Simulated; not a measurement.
# What other settings do to the phonons of V2NO2 monolayer

Which inputs matter for the phonons of V2NO2 monolayer, and which break the run?

Program: an electronic-structure code. Level of theory: DFT PBEsol, scalar-relativistic, plane waves, PAW; PAW set soft_1. Results are calculated unless marked as measured.

**1. The structure**

The cell holds 5 atoms: 1 N, 2 V and 2 O. Its edges and angles: a = 2.871 Å, b = 2.871 Å, c = 32.600 Å, α = 90.0°, β = 90.0°, γ = 120.0°. Vacuum lies along c.

**2. Zone-centre response**

The cell comes from relaxations at this level that are not shown. The zone centre comes first: it holds the modes that light can see, as far as symmetry allows. No field response is asked, since the mesh shows no gap.

Input file input.yaml:

```yaml
crystal:
  lattice:
    - [2.8714334083, 0.0, 0.0]
    - [-1.4357167041, 2.4867342769, 0.0]
    - [0.0, 0.0, 32.6]
  atoms:
    - { symbol: "N", position: [0.0, 0.0, 0.3067484663] }
    - { symbol: V, position: [0.3333333333, 0.6666666667, 0.3417799602] }
    - { symbol: V, position: [0.6666666667, 0.3333333333, 0.2717169724] }
    - { symbol: O, position: [0.6666666667, 0.3333333333, 0.3723333869] }
    - { symbol: O, position: [0.3333333333, 0.6666666667, 0.2411635456] }
  periodic: [true, true, false]
kpoints:
  mp_grid: { grid: [18, 18, 1] }
hamiltonian:
  xc: pbesol
  pseudopotentials: { kind: paw, paw: { folder: soft_1 }, xc_functional: pbe }
scf:
  occupations: { method: methfessel_paxton, width: 0.2 }
output:
  eigenvalues: true
phonons:
  method: dfpt
```

Run with:

```sh
> dft run input.yaml --threads 8 --pin off --max-ram 16384MiB --backend cpu --events-out ev --progress --plain --runs-dir out
```

Numbers of over 12 decimals in the logs are rounded to 6 here.

Output:

```text
Warning: crystal.symmetry: narrowed to the stabiliser of the run's FFT grids — unitary ops 12 → 6. A phonons.method: dfpt run fills in the rows of the dynamical matrix that it does not solve by its symmetry operations, which is exact only for operations that map its FFT grids onto themselves: filled in by any other, the frequencies could depend on the order in which like atoms are typed, or, by more than the grids' own error, on where the crystal sits among the grids' points. Excluded: 6 operations. The run can therefore solve more perturbations, solve them on more k-points, or both, and cost more. [rest of the remark cut]
Engine: dft, aarch64-unknown-linux-gnu
Pseudopotentials: kind: paw
Pseudopotential: N, paw, valence charge 5, recommended cutoff 420 eV (normal), soft_1/N.paw
Pseudopotential: V, paw, valence charge 13, recommended cutoff 420 eV (normal), soft_1/V.paw
Pseudopotential: O, paw, valence charge 6, recommended cutoff 420 eV (normal), soft_1/O.paw
Functional definition: PBEsol
  exchange = pbesol_x
  correlation = pbesol_c
Crystal: 5 atoms, lattice volume = 232.780 Å³
Basis set: ecut = 420 eV, 4573 PW (Γ), exchange–correlation on 40×40×450 points (8 copies of the dense FFT grid, shifted against one another)
Bands: 27, of which v1, the nominal top of the filled ones, is band 22 counted from 1 (21 counted from 0)
Symmetry: 12 space group operations
k-points: 91 of 324 (irreducible under 2 space group operations, time reversal used)
Non-local potential: N, projectors of the file, l = 0: 2, l = 1: 2, l = 2: 1
Non-local potential: V, projectors of the file, l = 0: 3, l = 1: 2, l = 2: 3, l = 3: 1
Non-local potential: O, projectors of the file, l = 0: 2, l = 1: 2, l = 2: 1
PAW form: soft (Blöchl's): semilocal exchange-correlation on the pseudo side does not see the compensation charge
PAW frozen core: N, regenerated for the run's functional, and the local potential with it (the file was generated under x = pbe(κ = 0.804, μ = 0.219515), c = pbe(β = 0.066725))
PAW frozen core: V, regenerated for the run's functional, and the local potential with it (the file was generated under x = pbe(κ = 0.804, μ = 0.219515), c = pbe(β = 0.066725))
PAW frozen core: O, regenerated for the run's functional, and the local potential with it (the file was generated under x = pbe(κ = 0.804, μ = 0.219515), c = pbe(β = 0.066725))
PAW one-centre angular grid: N, 110 points (default); XC on 64 Gauss nodes
PAW one-centre angular grid: V, 590 points (default); XC on 64 Gauss nodes
PAW one-centre angular grid: O, 110 points (default); XC on 64 Gauss nodes
Initial density: superposition of atomic densities (neutral atoms: chi_scale 0, normalization atom)
Initial wavefunctions: pseudopotential atomic-orbital guess
Functional: x = pbesol(κ = 0.804, μ = 0.123457), c = pbesol(β = 0.046)
SCF iter   1: F=—  HF=-7280.113190 eV  |F-HF|=—  |Δ(HF+E_count)|=         —  Δρ=9.84e-2  dr2=2.41e1  ethr=3.10e-3  ⟨swp⟩=12.2  Hψ=18090  notcnv=0
preconditioner: auto → LDOS  [metal: Δε(μ)=0.041 eV  Ē_g=10.950 eV  σ=0.200 eV  W_gap=0.17  n_scr=20 (ndim 8)  ℏωp=12.6 eV  f_vac=0.769  D(μ)=1.69/eV (n_scr^D=10)  β→1.0]
SCF iter   2: F=—  HF=-7281.037097 eV  |F-HF|=—  |Δ(HF+E_count)|=   9.24e-1  S|Δr|=    0.00e0  Δρ=1.70e-1  dr2=7.13e1  ethr=3.10e-3  ⟨swp⟩=5.1  Hψ=8929  notcnv=0  defer=13  recentre
SCF iter   3: F=—  HF=-7275.420593 eV  |F-HF|=—  |Δ(HF+E_count)|=    5.62e0  S|Δr|=    0.00e0  Δρ=3.60e-2  dr2=3.46e0  ethr=3.10e-3  ⟨swp⟩=5.0  Hψ=8926  notcnv=0
SCF iter   4: F=—  HF=-7274.770596 eV  |F-HF|=—  |Δ(HF+E_count)|=   6.50e-1  S|Δr|=    0.00e0  Δρ=5.58e-3  dr2=7.44e-2  ethr=3.10e-3  ⟨swp⟩=3.7  Hψ=6142  notcnv=0
SCF iter   5: F=—  HF=-7274.756766 eV  |F-HF|=—  |Δ(HF+E_count)|=   1.38e-2  S|Δr|=    0.00e0  Δρ=1.65e-3  dr2=7.55e-3  ethr=1.73e-4  ⟨swp⟩=3.5  Hψ=5680  notcnv=0
SCF iter   6: F=—  HF=-7274.756038 eV  |F-HF|=—  |Δ(HF+E_count)|=   7.28e-4  S|Δr|=    0.00e0  Δρ=3.75e-4  dr2=3.48e-4  ethr=1.76e-5  ⟨swp⟩=3.3  Hψ=4475  notcnv=0
SCF iter   7: F=—  HF=-7274.756043 eV  |F-HF|=—  |Δ(HF+E_count)|=   4.55e-6  S|Δr|=    0.00e0  Δρ=1.43e-4  dr2=6.16e-5  ethr=8.09e-7  ⟨swp⟩=3.6  Hψ=5955  notcnv=0
SCF iter   8: F=—  HF=-7274.756043 eV  |F-HF|=—  |Δ(HF+E_count)|=   2.68e-8  S|Δr|=    0.00e0  Δρ=6.31e-5  dr2=1.18e-5  ethr=1.43e-7  ⟨swp⟩=2.1  Hψ=3522  notcnv=0
SCF iter   9: F=—  HF=-7274.756041 eV  |F-HF|=—  |Δ(HF+E_count)|=   1.30e-6  S|Δr|=    0.00e0  Δρ=1.63e-5  dr2=9.92e-7  ethr=2.75e-8  ⟨swp⟩=3.1  Hψ=4921  notcnv=0
SCF iter  10: F=—  HF=-7274.756040 eV  |F-HF|=—  |Δ(HF+E_count)|=   1.38e-6  S|Δr|=    0.00e0  Δρ=2.30e-6  dr2=1.32e-8  ethr=2.31e-9  ⟨swp⟩=3.0  Hψ=4887  notcnv=0
SCF iter  11: F=—  HF=-7274.756040 eV  |F-HF|=—  |Δ(HF+E_count)|=   2.01e-8  S|Δr|=    0.00e0  Δρ=6.04e-7  dr2=5.58e-10  ethr=3.07e-11  ⟨swp⟩=4.2  Hψ=6740  notcnv=0
SCF iter  12: F=—  HF=-7274.756040 eV  |F-HF|=—  |Δ(HF+E_count)|=  6.00e-11  S|Δr|=    0.00e0  Δρ=1.17e-7  dr2=2.50e-11  ethr=1.30e-12  ⟨swp⟩=3.8  Hψ=6037  notcnv=0
SCF iter  13: F=-7274.756040 eV  HF=-7274.756040 eV  |F-HF|=1.46e-11  |Δ(HF+E_count)|=  3.73e-10  S|Δr|=    0.00e0  Δρ=2.67e-8  dr2=1.40e-12  ethr=1.00e-12  ⟨swp⟩=14.8  Hψ=20522  notcnv=0
SCF 1 converged in 13 iterations: F = -7274.756040 eV  dr2 = 1.40e-12
  greatest PAW one-centre occupation: 1.000 electrons in one spin orbital (limit 2), on the V atom at site 2 (counted from 0), in its partial waves of l = 0
DFPT response loops at Γ: preconditioner auto → none (partly filled bands, converged f_vac=0.783); β = 0.50; Broyden in place of MSR1
SCF converged after 13 iterations
Stability not checked: this state was not tested for a lower state beside it, because cold or Methfessel-Paxton smearing, or corrected tetrahedra, fill the levels in a way that the test cannot read (fill_not_monotonic; see scf.lower_state_search)
Free energy (F): -7274.756040 eV
Harris-Foulkes:  -7274.756040 eV  (|F-HF|=1.46e-11)
Internal energy: -7274.754212 eV  (E = F + TS)
E sigma→0 (E₀):  -7274.755583 eV
Entropy (-TS):   -0.001828 eV (-0.366 meV/atom)
Fermi energy:    -6.314225 eV
Step filling:    the computed levels leave a gap of 0.0132 eV = 0.1 smearing widths at the electron count; against every level under it full and every level over it empty, smearing changes F+E_penalty+E_count by -2.271 meV and its σ→0 estimate by -1.814 meV
--- Per-component energies (eV) ---
  E_band       = -1212.995678
  E_kinetic    = 1058.423801
  E_local      = -153251.269998  (includes V_loc(G=0)·N_el)
  E_nonlocal   = 301.390458
  E_hartree    = 75876.571195
  E_xc         = -430.397605
  E_vxc        = -548.838556  (∫ρ·V_xc dr)
  E_paw        = -2632.006904  (= ΣΔE_a)
  E_vpaw       = -525.848452  (= ΣTr[D̂ρ^β])
  E_aug_tail   = 0.004715  (compensation charges beyond the density's cutoff)
  E_ewald      = 71802.132092
  E_core_change = 0.398033  (= ΣΔE_core)
  E_smearing   = -0.001828  (= −TS)
  E_closure    = 0.000000  (closes the sum)
  Σ components = -7274.756040   (vs F -7274.756040, Δ=0.00e0)
--- Band table (eV; the first three rows and the last of 91) ---
  k-point 0: bands = [... 18 lower, -8.7923, -8.7923, -7.4746, -7.4746, -6.4011, -6.2177, -6.2177, -4.8798, ... 1 higher]
  k-point 1: bands = [... 18 lower, -9.0149, -8.9882, -7.3387, -7.2757, -6.5091, -6.2069, -6.0630, -4.8958, ... 1 higher]
  k-point 2: bands = [... 18 lower, -9.3667, -8.8466, -7.2583, -6.9163, -6.4681, -6.1362, -5.8623, -4.9353, ... 1 higher]
  k-point 90: bands = [... 18 lower, -10.5030, -10.0230, -6.9395, -6.2686, -5.8332, -5.3571, -5.2248, -5.1765, ... 1 higher]
--- Phonons (Γ-DFPT): 10 representative perturbations + reference, on 91 of 324 k-points (Σ response iterations 61) ---
  ASR residual: 3.999e-5 → 0.000e0 eV/Å²; symmetrization residual: 9.273e-6 eV/Å²
  The last average, over the group as it would stand without the narrowing to the FFT grids, took up to 1.031e-6 eV/Å² of the zone centre's force constants
  ASR residual per site (eV/Å²): 3.06e-6 3.99e-5 4.00e-5 3.91e-5 3.94e-5
  Γ frequencies (cm⁻¹): 0.00 0.00 0.00 128.12 128.12 267.74 348.21 348.21 393.24 393.24 551.92 586.05 603.54 603.54 656.43
  non-analytic LO–TO correction: not included (Born effective charges unavailable; polar crystals: no LO–TO splitting at Γ)
```

Wall time 2.1 min (8 threads of Arm Neoverse V2, shared host); peak memory 2.2 GiB; 15 min of CPU time.

In the SCF lines HF is the Harris–Foulkes energy and dr2 the Hartree energy of the density residual, in eV; the loop may stop once dr2 is under the threshold and the program's other checks hold. Hψ counts applications of the Hamiltonian.

This run has no spin polarisation, although V can carry a moment.

Numbers from this step:

| Quantity | Value |
| --- | --- |
| gap on the k-mesh | 0 eV |
| sum-rule residual before enforcement | 4.00e-5 eV/Å² |
| point group | -3m |
| area per atom | 1.428 Å² |
| highest optical mode at the zone centre (no LO-TO term) | 656.4 cm⁻¹ |
| lowest optical zone-centre mode | 128.1 cm⁻¹ |

Patterns of degenerate modes are one choice out of their space. Modes at Γ, with each element's share of the kinetic energy:

```tsv
mode	frequency (cm⁻¹)	symmetry	N %	V %	O %
1	0.0	acoustic	9	69	22
2	0.0	acoustic	9	69	22
3	0.0	acoustic	9	69	22
4	128.1	Eg	0	87	13
5	128.1	Eg	0	87	13
6	267.7	A1g	0	83	17
7	348.2	Eu	0	24	76
8	348.2	Eu	0	24	76
9	393.2	Eg	0	13	87
10	393.2	Eg	0	13	87
11	551.9	A1g	0	17	83
12	586.0	A2u	1	21	78
13	603.5	Eu	91	8	2
14	603.5	Eu	91	8	2
15	656.4	A2u	90	10	0
```

Displacements in mode 4 (128.1 cm⁻¹), the largest set to 1:
```
N1   0.00  0.00  0.00
V2   1.00 -0.01  0.00
V3  -1.00  0.01  0.00
O4   0.69 -0.01  0.00
O5  -0.69  0.01  0.00
```

Displacements in mode 6 (267.7 cm⁻¹), the largest set to 1:
```
N1   0.00  0.00  0.00
V2   0.00  0.00  1.00
V3   0.00  0.00 -1.00
O4   0.00  0.00  0.82
O5   0.00  0.00 -0.82
```

Before it was imposed, the acoustic sum rule was missed by 4.0e-5 eV/Å². Small misses are needed for a sound result but don't prove that mesh and cutoff are converged. The lowest optical mode is real, 128 cm⁻¹.

**3. The dispersion**

Stability and thermal properties need the whole zone. Linear response on a 4×4×1 q mesh gives force constants as far as a supercell of that size would.

input.yaml, as its differences from that of step 2:

```diff
@@ -13,3 +13,3 @@
 kpoints:
-  mp_grid: { grid: [18, 18, 1] }
+  mp_grid: { grid: [20, 20, 1] }
 hamiltonian:
@@ -23 +23,10 @@
   method: dfpt
+  qmesh: [4, 4, 1]
+  temperatures: { t_max: 1000, t_step: 50 }
+  qpath:
+    path:
+      - [0.0, 0.0, 0.0]
+      - [0.5, 0.0, 0.0]
+      - [0.33333333, 0.33333333, 0.0]
+      - [0.0, 0.0, 0.0]
+    npoints: 10
```

Output:

```text
[...]
Crystal: 5 atoms, lattice volume = 232.780 Å³
Basis set: ecut = 420 eV, 4573 PW (Γ), exchange–correlation on 40×40×450 points (8 copies of the dense FFT grid, shifted against one another)
Bands: 27, of which v1, the nominal top of the filled ones, is band 22 counted from 1 (21 counted from 0)
Symmetry: 12 space group operations
k-points: 44 of 400 (irreducible under 6 space group operations, time reversal used)
[...]
SCF iter   1: F=—  HF=-7280.112599 eV  |F-HF|=—  |Δ(HF+E_count)|=         —  Δρ=9.83e-2  dr2=2.41e1  ethr=3.10e-3  ⟨swp⟩=12.0  Hψ=8684  notcnv=0
[...]
SCF iter  13: F=-7274.756050 eV  HF=-7274.756050 eV  |F-HF|=2.61e-10  |Δ(HF+E_count)|=  1.29e-10  S|Δr|=    0.00e0  Δρ=2.42e-8  dr2=8.83e-13  ethr=1.00e-12  ⟨swp⟩=14.8  Hψ=9965  notcnv=0
SCF 1 converged in 13 iterations: F = -7274.756050 eV  dr2 = 8.83e-13
[...]
phonons: the bands overlap, so this run is a metal and interpolates without the dipole-dipole term. If the crystal is really an insulator or semiconductor, its LO-TO splitting is missing
NSCF: frozen V_eff on 44 k-points
WARN: eigensolver did not converge (k=1): 1 band(s) unlocked after 2 eigensolves, warm-restarted (20 sweeps on the last) at ethr=1.29e-12 eV (storage-precision floor; scheduled 1.00e-12 eV) (lowest unlocked band 26, counted from 0; max residual 4.97e-4 eV among the unlocked bands, 4.97e-4 eV over every band; other slots of this pass that fall short are told together in one closing line; warning suppressed until the next SCF loop or pass starts)
WARN: eigensolver did not converge in 4 slots of this pass, the one above among them; of largest residual over every band (k=3): 1 band(s) unlocked (lowest unlocked band 26, counted from 0; max residual 1.29e-3 eV among the unlocked bands, 1.29e-3 eV over every band); of lowest unlocked band (k=1): band 26
[...]
DFPT response loops at q = (0, 0, 0) (fractional): preconditioner auto → none (partly filled bands, converged f_vac=0.783); β = 0.50; Broyden in place of MSR1
[...]
SCF converged after 13 iterations
[...]
Free energy (F): -7274.756050 eV
[...]
Internal energy: -7274.754559 eV  (E = F + TS)
E sigma→0 (E₀):  -7274.755677 eV
Entropy (-TS):   -0.001491 eV (-0.298 meV/atom)
Fermi energy:    -6.314303 eV
[...]
--- Band table (eV; the first three rows and the last of 44) ---
  k-point 0: bands = [... 18 lower, -8.7923, -8.7923, -7.4746, -7.4746, -6.4011, -6.2177, -6.2177, -4.8799, ... 1 higher]
  k-point 1: bands = [... 18 lower, -9.0218, -8.9554, -7.3572, -7.3088, -6.4991, -6.2095, -6.0838, -4.8929, ... 1 higher]
  k-point 2: bands = [... 18 lower, -9.2884, -8.8722, -7.2563, -6.9857, -6.4986, -6.1597, -5.9005, -4.9265, ... 1 higher]
  k-point 43: bands = [... 18 lower, -10.4875, -10.2946, -6.5555, -6.2921, -6.2724, -5.2147, -5.1870, -5.0598, ... 1 higher]
--- Phonons (Γ-DFPT): 10 representative perturbations + reference (Σ response iterations 48) ---
  ASR residual: 3.198e-5 → 0.000e0 eV/Å²; symmetrization residual: 6.414e-6 eV/Å²
[...]
ASR residual per site (eV/Å²): 3.20e-5 3.13e-5 2.98e-5 1.24e-5 1.37e-5
[...]
--- Phonons (arbitrary-q DFPT): 4 irreducible q on the 4×4×1 mesh ---
  q = [0.0000, 0.0000, 0.0000] (star 1, of the zone-centre solve; hermiticity 6.01e-7, symmetrization 7.93e-11, taken by the last average 7.05e-8): -0.00 -0.00 0.00 129.43 129.43 267.87 348.39 348.39 394.73 394.73 551.97 586.07 603.83 603.83 656.40
  q = [0.0000, 0.2500, 0.0000] (star 6, 15 solved perturbations on 210 of 400 k-point pairs; hermiticity 3.52e-7, symmetrization 7.75e-9, taken by the last average 2.23e-7): 38.87 58.05 125.14 128.20 185.98 236.34 351.54 364.99 393.68 429.34 540.03 551.22 588.87 599.45 643.27
[...]
q = [0.2500, 0.2500, 0.0000] (star 6, 10 solved perturbations in 3050 linear systems a pass and spin channel, the states on 400 of 400 k-point pairs; hermiticity 4.09e-7, symmetrization 6.09e-11, taken by the last average 6.23e-7): -204.80 -155.96 -87.17 114.32 152.64 203.28 366.01 421.35 444.45 451.25 512.50 535.84 599.80 619.76 626.36
  sum rule: each row above includes the acoustic sum rule's correction from the zone centre's row sums; it moved no ω² by more than (0.79 cm⁻¹)²
  mesh force constants: q→R imaginary residual 4.34e-18; ASR residual 3.198e-5 → 0.000e0 eV/Å²; symmetrization residual 7.105e-15 eV/Å²
  interpolated dispersion: 31 rows × 15 modes
  density of states and harmonic sums: on the 28×28×1 q-mesh, interpolated from the force constants of a 4×4×1 supercell (no non-analytic term)
  largest difference from the sums on the solved wave vectors: F 1.71e-2 eV, S 2.91e-5 and C_V 1.17e-5 eV/K
  zero-point energy: 0.312811 eV/cell   skipped modes (ω ≤ 0): 176, of them read as no rigid motion or as one in doubt: 173 (2.196e0 modes/cell left out, lowest -204.80 cm⁻¹)   left out of the sums: 1.47e-1 of the cell's modes: C_V's classical limit lies that fraction below 3 k_B per atom; for a crystal, a wire or a layer, F and S can be off by more, and a phonons.interpolated_qmesh denser along its periods is the remedy for the sampling
```

The job ended after 16 min (8 threads; peak memory 5.2 GiB).

Numbers from this step:

```yaml
sum_rule_residual_before_enforcement: 3.20e-5 eV/Å²
lowest_frequency_on_the_path: -203.4 cm⁻¹
highest_frequency_on_the_path_or_at_a_solved_wavevector: 657.4 cm⁻¹
lowest_optical_zone_centre_mode: 129.4 cm⁻¹
lowest_mode_on_the_q_mesh_acoustic_modes_at_gamma_apart: -204.8 cm⁻¹
```

Frequencies (cm⁻¹) solved at each irreducible wavevector; negative means imaginary. Frequencies by wavevector, by row:

```tsv
q in reciprocal lattice units	star	mode 1	mode 2	mode 3	mode 4	mode 13	mode 14	mode 15
0 0 0	1	0	0	0	129.4	603.8	603.8	656.4
0 0.25 0	6	38.9	58	125.1	128.2	588.9	599.5	643.3
0 -0.5 0	3	-203.4	-178.6	-108.4	-103.1	590.9	620.9	657.4
0.25 0.25 0	6	-204.8	-156	-87.2	114.3	599.8	619.8	626.4
```

Symmetry leaves 4 wavevectors to solve. The lowest mode among them, the acoustic zeros apart, lies at q = (0.25, 0.25, 0) and is imaginary, 204.8i cm⁻¹, so the energy falls along it.

**4. Test: fixed occupations**

The change under test: fixed occupations. Fixed occupations suit insulators. Against the base run the input also has a 2×2×1 q mesh, a 18×18×1 k mesh and a cap on SCF iterations.

This step: DFT PBEsol, scalar-relativistic, plane waves, PAW.

input.yaml, as its differences from that of step 3:

```diff
@@ -13,3 +13,3 @@
 kpoints:
-  mp_grid: { grid: [20, 20, 1] }
+  mp_grid: { grid: [18, 18, 1] }
 hamiltonian:
@@ -18,3 +18,4 @@
 scf:
-  occupations: { method: methfessel_paxton, width: 0.2 }
+  occupations: { method: fixed }
+  max_iter: 70
 output:
@@ -23,3 +24,3 @@
   method: dfpt
-  qmesh: [4, 4, 1]
+  qmesh: [2, 2, 1]
   temperatures: { t_max: 1000, t_step: 50 }
```

Output:

```text
Error: inconsistent input (scf.occupations.method, magnetization): a σ = 0 step fill (method: fixed, or a smearing width below the step floor) cannot realise an odd electron count (43) without a locked total moment — the per-k integer fill puts the same N_el/2 bands in each spin channel; set magnetization.spin_polarized: true with magnetization.spin_locking.lock_magnetization: hard and an odd magnetization.initial_magnetization (the unpaired electron then fills one channel), or use a smearing method with a finite width, such as fermi_dirac
```

Wall time 0.08 s (8 threads); peak memory 0.069 GiB.

The input was rejected at the start.

The program's message: “Error: inconsistent input (scf.occupations.method, magnetization): a σ = 0 step fill (method: fixed, or a smearing width below the step floor) cannot realise an odd electron count (43) without a locke …”

The fault put into the input: fixed occupations on a metal.

(Part 1 of 2 ends here.)

[Logs are printed without paths, hosts, clocks, repeated set-up lines and the standing remarks that a program may print on its own settings, such as how far it seeks lower states.]

[Hosts, paths, dates, database ids (printed as entryN), source tags and the programs' standing remarks are cut or masked in the printed files.]
